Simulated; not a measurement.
# What CaTiO3 (model cell, started as cubic perovskite with Ti in the octahedra) distorts into, part 3 of 3

Which phase does CaTiO3 (model cell, started as cubic perovskite with Ti in the octahedra) fall into along its unstable mode, and how much energy does it gain?

DFT LDA, scalar-relativistic, plane waves, PAW; PAW set soft_1.

So far. Step 5 (Energy along the mode, all amplitudes (two of the runs …): The lowest of the steps tried is at 0.45 Å, 52.7 meV/atom below the parent; the bottom of the well need not coincide with a step. Step 7 (The new phase in its own primitive cell): The largest force component left is 0.086 meV/Å and the pressure is 0.002 GPa, within the tolerances set. The cell now holds 10.72 Å³/atom. The relaxed cell has a = 5.278, c = 7.694 Å (conventional setting).

## 8. Modes of the new phase

A relaxed structure may still be a saddle point, so its zone-centre modes are computed. The response to a homogeneous field gives the Born charges and the dielectric tensor.

Input file input.yaml:

```yaml
crystal:
  lattice:
    - [-2.6390159771, 2.6390159771, 3.8468192548]
    - [2.6390159771, -2.6390159771, 3.8468192548]
    - [2.6390159771, 2.6390159771, -3.8468192548]
  atoms:
    - { symbol: Ca, position: [0.75, 0.25, 0.5] }
    - { symbol: Ca, position: [0.25, 0.75, 0.5] }
    - { symbol: Ti, position: [0.0, 0.0, 0.0] }
    - { symbol: Ti, position: [0.5, 0.5, 0.0] }
    - { symbol: O, position: [0.8130900095, 0.3130900095, 0.126180019] }
    - { symbol: O, position: [0.1869099905, 0.6869099905, 0.873819981] }
    - { symbol: O, position: [0.75, 0.75, 0.0] }
    - { symbol: O, position: [0.25, 0.25, 0.0] }
    - { symbol: O, position: [0.3130900095, 0.1869099905, 0.5] }
    - { symbol: O, position: [0.6869099905, 0.8130900095, 0.5] }
kpoints:
  mp_grid: { grid: [8, 8, 8] }
hamiltonian:
  xc: lda
  pseudopotentials: { kind: paw, paw: { folder: soft_1 }, xc_functional: pbe }
scf:
  occupations: { method: fixed }
output:
  eigenvalues: true
phonons:
  method: dfpt
  dielectric: true
  rigid_motions: translations
```

Run with:

```sh
> dft run input.yaml --threads 4 --pin off --max-ram 16384MiB --backend cpu --events-out ev --progress --plain --runs-dir out
```

Numbers of over 12 decimals in the logs are rounded to 6 here.

Log:

```text
[...]
Crystal: 10 atoms, lattice volume = 107.163 Å³
Basis set: ecut = 420 eV, 2109 PW (Γ), exchange–correlation on 72×72×72 points (8 copies of the dense FFT grid, shifted against one another)
Bands: 50, of which v1, the nominal top of the filled ones, is band 40 counted from 1 (39 counted from 0)
Symmetry: 16 space group operations
k-points: 260 of 512 (irreducible under 1 space group operation, time reversal used)
[...]
SCF iter   1: F=—  HF=-11796.418460 eV  |F-HF|=—  |Δ(HF+E_count)|=         —  Δρ=6.10e-2  dr2=4.01e0  ethr=3.10e-3  ⟨swp⟩=5.1  Hψ=43025  notcnv=0  defer=1554
[...]
SCF iter  12: F=-11795.250380 eV  HF=-11795.250380 eV  |F-HF|=1.46e-11  |Δ(HF+E_count)|=  3.64e-11  Δρ=1.71e-7  dr2=2.31e-11  ethr=1.00e-12  ⟨swp⟩=16.2  Hψ=80285  notcnv=0
SCF 1 converged in 12 iterations: F = -11795.250380 eV  dr2 = 2.31e-11
[...]
NSCF: frozen V_eff on 3 k-points
DFPT response loops at Γ: preconditioner auto → Resta (q_TF=auto, 2.599 Å⁻¹)  ε∞=5.0 (no band partly filled); β = 1.00, the filter's whole step (`scf.mixing.beta` (0.50) is not read by the response loops at its default; to damp them type it under 1.00, their step now; it binds the ground state too); Broyden in place of MSR1
── the response to a field inside a basis, on 8×8×8 k-points: an SCF that follows is theirs, and a resumed run solves both again ──
Bands: 41, of which v1, the nominal top of the filled ones, is band 40 counted from 1 (39 counted from 0)
k-points: 56 of 512
[...]
Eigensolver: Dense (56 Hₖ)
SCF iter   1: F=—  HF=-11795.135578 eV  |F-HF|=—  |Δ(HF+E_count)|=         —  Δρ=4.43e-4  dr2=5.56e-5  ethr=1.00e-1
[...]
SCF iter   5: F=-11795.135599 eV  HF=-11795.135599 eV  |F-HF|=1.46e-9  |Δ(HF+E_count)|=   5.43e-9  Δρ=5.28e-6  dr2=2.12e-8  ethr=2.39e-10
SCF 1 converged in 5 iterations: F = -11795.135599 eV  dr2 = 2.12e-8
[...]
SCF converged after 12 iterations
Free energy (F): -11795.250380 eV
[...]
Internal energy: -11795.250380 eV  (E = F + TS)
E sigma→0 (E₀):  -11795.250380 eV
Fermi energy:    9.421987 eV
[...]
--- Band table (eV; the first three rows and the last of 260) ---
  k-point 0: bands = [... 36 lower, 9.2443, 9.2443, 9.4220, 9.4220, 11.8216, 11.8216, 11.9634, 13.5038, ... 6 higher]
  k-point 1: bands = [... 36 lower, 9.0717, 9.1099, 9.2495, 9.3327, 11.8142, 12.1025, 12.3035, 13.6523, ... 6 higher]
  k-point 2: bands = [... 36 lower, 8.9658, 8.9746, 9.0453, 9.3680, 11.8059, 12.7150, 12.9473, 13.6122, ... 6 higher]
  k-point 259: bands = [... 36 lower, 7.9143, 8.9741, 9.3482, 9.3482, 12.0724, 13.3219, 13.3219, 13.3766, ... 6 higher]
--- Phonons (Γ-DFPT): 8 representative perturbations + reference, on 260 of 512 k-points (Σ response iterations 32) ---
  k mesh reduced under 1 symmetry operation, with k and −k counted as one. Each operation leaves every solved perturbation unchanged. A smaller set is not considered because the run solves the response to a homogeneous field
  ASR residual: 1.457e-4 → 0.000e0 eV/Å²; symmetrization residual: 6.716e-6 eV/Å²
  ASR residual per site (eV/Å²): 3.98e-5 3.98e-5 5.70e-5 5.70e-5 4.91e-5 4.91e-5 1.46e-4 1.46e-4 4.91e-5 4.91e-5
  Γ frequencies (cm⁻¹): -107.41 -107.41 0.00 0.00 0.00 69.14 69.14 163.35 191.61 191.61 200.36 200.36 222.43 243.86 261.59 261.59 300.23 315.64 442.54 444.96 444.96 446.54 446.54 466.83 541.97 542.11 542.11 553.89 582.48 852.50
  ε∞ (high-frequency dielectric tensor):
        6.322669     0.000000     0.000000
        0.000000     6.322669     0.000000
        0.000000     0.000000     6.369805
  softest optical mode at Γ: -107.41 cm⁻¹; the repairs (sum rule, projections) moved no ω² at Γ by more than (2.43 cm⁻¹)²
  Born effective charges Z* (e; rows j = field, columns β = displacement):
    site 0:
         2.37206   -0.00000    0.00000
        -0.00000    2.37206   -0.00000
         0.00000   -0.00000    2.68492
    site 1:
         2.37206   -0.00000    0.00000
        -0.00000    2.37206   -0.00000
         0.00000   -0.00000    2.68492
    site 2:
         6.99975    0.82745    0.00000
        -0.82745    6.99975   -0.00000
        -0.00000   -0.00000    7.10677
    site 3:
         6.99975   -0.82745    0.00000
         0.82745    6.99975   -0.00000
         0.00000    0.00000    7.10677
    site 4:
        -3.72290    1.77883    0.00000
         1.77883   -3.72290    0.00000
         0.00000    0.00000   -2.11225
    site 5:
        -3.72290    1.77883    0.00000
         1.77883   -3.72290   -0.00000
        -0.00000    0.00000   -2.11225
    site 6:
        -1.92601   -0.00000    0.00000
        -0.00000   -1.92601    0.00000
        -0.00000    0.00000   -5.56720
    site 7:
        -1.92601   -0.00000    0.00000
        -0.00000   -1.92601    0.00000
         0.00000   -0.00000   -5.56720
    site 8:
        -3.72290   -1.77883    0.00000
        -1.77883   -3.72290    0.00000
         0.00000    0.00000   -2.11225
    site 9:
        -3.72290   -1.77883   -0.00000
        -1.77883   -3.72290   -0.00000
         0.00000   -0.00000   -2.11225
  Z* charge neutrality: 6.584e-3 e pre-enforcement
  solved inside a basis spanned on kpoints, on 8×8×8 k-points, its susceptibility summed on 10×10×10: ε∞ is read to err by 2.1e-2, Z* by 2.5e-2 e (field_mesh: kpoints solves on kpoints); Z* is corrected for what the basis lacks
  optical modes at Γ without the LO–TO term, one row a degenerate level:
      ω (cm⁻¹)  modes    IR ((D/Å)²/amu)
       -107.41      2             0.0000
         69.14      2           199.8512
        163.35      1           118.8478
        191.61      2            35.2867
        200.36      2             0.0000
        222.43      1             0.0000
        243.86      1            15.4303
[...]
optical modes at Γ + LO–TO along q̂ = [1.0000, 0.0000, 0.0000]:
      ω (cm⁻¹)  modes    IR ((D/Å)²/amu)
[...]
optical modes at Γ + LO–TO along q̂ = [0.0000, 1.0000, 0.0000]:
      ω (cm⁻¹)  modes    IR ((D/Å)²/amu)
[...]
optical modes at Γ + LO–TO along q̂ = [0.0000, 0.0000, 1.0000]:
      ω (cm⁻¹)  modes    IR ((D/Å)²/amu)
[...]
300.23      1             0.0000
        315.64      1             0.0000
        442.54      1             0.0000
        444.96      2            15.1423
        446.54      2             0.0000
        466.83      1             0.0000
        480.98      1            15.5039
        541.97      1             0.0000
        542.11      2            66.8255
        553.89      1             0.0000
        822.53      1           156.5034
        852.50      1             0.0000
```

Elapsed: 2.9 min, on 4 threads of AMD EPYC 9R45, shared host; peak memory 5.4 GiB; 11 min of CPU time.

Numbers from this step:

| Property | Result |
| --- | --- |
| sum-rule residual before enforcement | 1.46e-4 eV/Å² |
| miss of the charge sum rule | 0.006584 e |
| estimated error of the dielectric tensor | 0.02112 |
| estimated error of the Born charges | 0.02479 e |
| point group | 4/mmm |
| highest optical mode at the zone centre (no LO-TO term) | 852.5 cm⁻¹ |
| lowest optical zone-centre mode | -107.4 cm⁻¹ |
| mean high-frequency dielectric constant | 6.338 |
| largest Born charge (third of the trace) | 7.035 e |
| top of the zone-centre spectrum with the field | 852.5 cm⁻¹ |

Without the LO-TO term. Patterns of degenerate modes are one choice out of their space. The modes at Γ (shares of kinetic energy by element, %) (negative means imaginary):

```
mode  frequency (cm⁻¹)  symmetry  Ca %  Ti %  O %
   1            -107.4        Eg    13     0   87
   2            -107.4        Eg    13     0   87
   3               0.0  acoustic    29    35   35
   4               0.0  acoustic    29    35   35
   5               0.0  acoustic    29    35   35
   6              69.1        Eu    21    14   65
   7              69.1        Eu    21    14   65
   8             163.3       A2u     0    53   47
   9             191.6        Eu    43    54    4
  10             191.6        Eu    43    54    4
  11             200.4        Eg    86     0   14
  12             200.4        Eg    86     0   14
  13             222.4       B2g   100     0    0
  14             243.9       A2u    70    12   18
  15             261.6        Eu     7     2   92
  16             261.6        Eu     7     2   92
  17             300.2       B1u     0     0  100
  18             315.6       A1g     0     0  100
  19             442.5       A1u     0   100    0
  20             445.0        Eu     0    95    5
  21             445.0        Eu     0    95    5
  22             446.5        Eg     1     0   99
  23             446.5        Eg     1     0   99
  24             466.8       B2g     0     0  100
  25             542.0       A2g     0     0  100
  26             542.1        Eu     0     0   99
  27             542.1        Eu     0     0   99
  28             553.9       B1g     0     0  100
  29             582.5       A2u     0     0   99
  30             852.5       A2g     0     0  100
```

Displacements in mode 2 (-107.4 cm⁻¹), the largest set to 1:
```
Ca1  0.29 -0.26  0.00
Ca2 -0.29  0.26  0.00
Ti3  0.00  0.00  0.00
Ti4  0.00  0.00  0.00
O5   0.00  0.00 -0.04
O6   0.00  0.00  0.04
O7  -0.92 -0.85  0.00
O8   0.92  0.85  0.00
O9   0.00  0.00 -1.00
O10  0.00  0.00  1.00
```

Displacements in mode 10 (191.6 cm⁻¹), the largest set to 1:
```
Ca1 -1.00  0.00  0.00
Ca2 -1.00  0.00  0.00
Ti3  0.97  0.34  0.00
Ti4  0.97 -0.33  0.00
O5  -0.27 -0.13  0.00
O6  -0.27 -0.13  0.00
O7   0.15  0.00  0.00
O8   0.15  0.00  0.00
O9  -0.27  0.13  0.00
O10 -0.27  0.13  0.00
```

Optical modes at the zone centre, without and with the macroscopic field of the longitudinal modes; each column is sorted by frequency, so a row need not hold one and the same mode. Modes with and without the field, by row:

```
rank among optical modes  no field (cm⁻¹)  q along (1, 0, 0) (cm⁻¹)  q along (0, 0, 1) (cm⁻¹)
                       1           -107.4                    -107.4                    -107.4
                       2           -107.4                    -107.4                    -107.4
                       3             69.1                      69.1                      69.1
                       4             69.1                     163.3                      69.1
                       5            163.3                     176.5                     191.6
                       6            191.6                     191.6                     191.6
                       7            191.6                     200.4                     200.4
                       8            200.4                     200.4                     200.4
                       9            200.4                     222.4                     222.4
                      10            222.4                     243.9                     235.2
                      11            243.9                     256.3                     261.6
                      12            261.6                     261.6                     261.6
                      13            261.6                     300.2                     300.2
                      14            300.2                     315.6                     315.6
                      15            315.6                     406.5                     442.5
                      16            442.5                     442.5                       445
                      17              445                       445                       445
                      18              445                     446.5                     446.5
                      19            446.5                     446.5                     446.5
                      20            446.5                     466.8                     466.8
                      21            466.8                     477.3                       481
                      22              542                       542                       542
                      23            542.1                     542.1                     542.1
                      24            542.1                     553.9                     542.1
                      25            553.9                     582.5                     553.9
                      26            582.5                     791.1                     822.5
                      27            852.5                     852.5                     852.5
```

Born charge (rows field, columns displacement) (e), principal values of the symmetric part by kind of site:

```
atom  atoms with these values    low  middle   high   mean
 Ca1                        2   2.37    2.37   2.68   2.48
 Ti3                        2   7.00    7.00   7.11   7.04
  O5                        4  -5.50   -2.11  -1.94  -3.19
  O7                        2  -5.57   -1.93  -1.93  -3.14
```

In full for O5:

```
-3.72  1.78  0.00
 1.78 -3.72  0.00
 0.00  0.00 -2.11
```

High-frequency dielectric tensor:

```
6.32 0.00 0.00
0.00 6.32 0.00
0.00 0.00 6.37
```

Transverse modes; imaginary modes are left out. Infrared lines, with heights relative to the strongest:

```
position (cm⁻¹)  lines merged  relative intensity
             69             1                 100
            163             1                  59
            192             1                  18
            200             1                 0.0
            222             1                 0.0
            244             1                 7.7
            262             1                 4.7
            300             1                 0.0
            316             1                 0.0
            442             1                 0.0
            445             1                 7.6
            446             1                 0.0
            467             1                 0.0
            542             2                  33
            554             1                 0.0
            582             1                  19
            852             1                 0.0
```

Before it was imposed, the acoustic sum rule was missed by 1.5e-4 eV/Å² and the charge sum rule by 0.0066 e. Small misses are needed for a sound result but don't prove that mesh and cutoff are converged. The lowest optical mode is imaginary, 107.4i cm⁻¹, so the energy falls along it.

## 9. Outcome

* unstable mode of the parent: q = (-0.5, -0.5, -0.5), 221i cm⁻¹
* depth at the lowest point sampled: 52.7 meV/atom
* largest atomic shift at that point: 0.45 Å
* space group reached (within 0.01 Å): I4/mcm
* energy gained over the parent (first relaxation, on the mesh of the frozen mode): 61.2 meV/atom
* volume per atom, phase reached: 10.7 Å³
* gap on the k-mesh, phase reached: 2.38 eV
* lowest optical zone-centre mode, phase reached: -107 cm⁻¹
* highest optical mode at the zone centre (no LO-TO term), phase reached: 852 cm⁻¹

What this shows: Along this mode the structure falls into I4/mcm, 61.2 meV/atom below the parent. At the parent's cell the well is 52.70 meV/atom deep on the steps tried, with its lowest point at a shift of 0.45 Å. Relaxing atoms and cell changes the gain by +8.47 meV/atom against the lowest step (energies at zero smearing). The new phase still has an imaginary mode at the zone centre of its cell, so it is a saddle point on the way to a lower structure. Of the 4 patterns followed to their end from this parent, this one ends 7.08 meV/atom above the lowest, Imma. Each path keeps the symmetry of its pattern, so a lower phase may lie along a pattern not tried. The PAW files were made for PBE and serve the other functionals too. The starting cell was built on a prototype and not taken from a measurement, so the phase need not exist.

[Logs are printed without paths, hosts, clocks, repeated set-up lines and the standing remarks that a program may print on its own settings, such as how far it seeks lower states.]

[Hosts, paths, dates, database ids (printed as entryN), source tags and the programs' standing remarks are cut or masked in the printed files.]
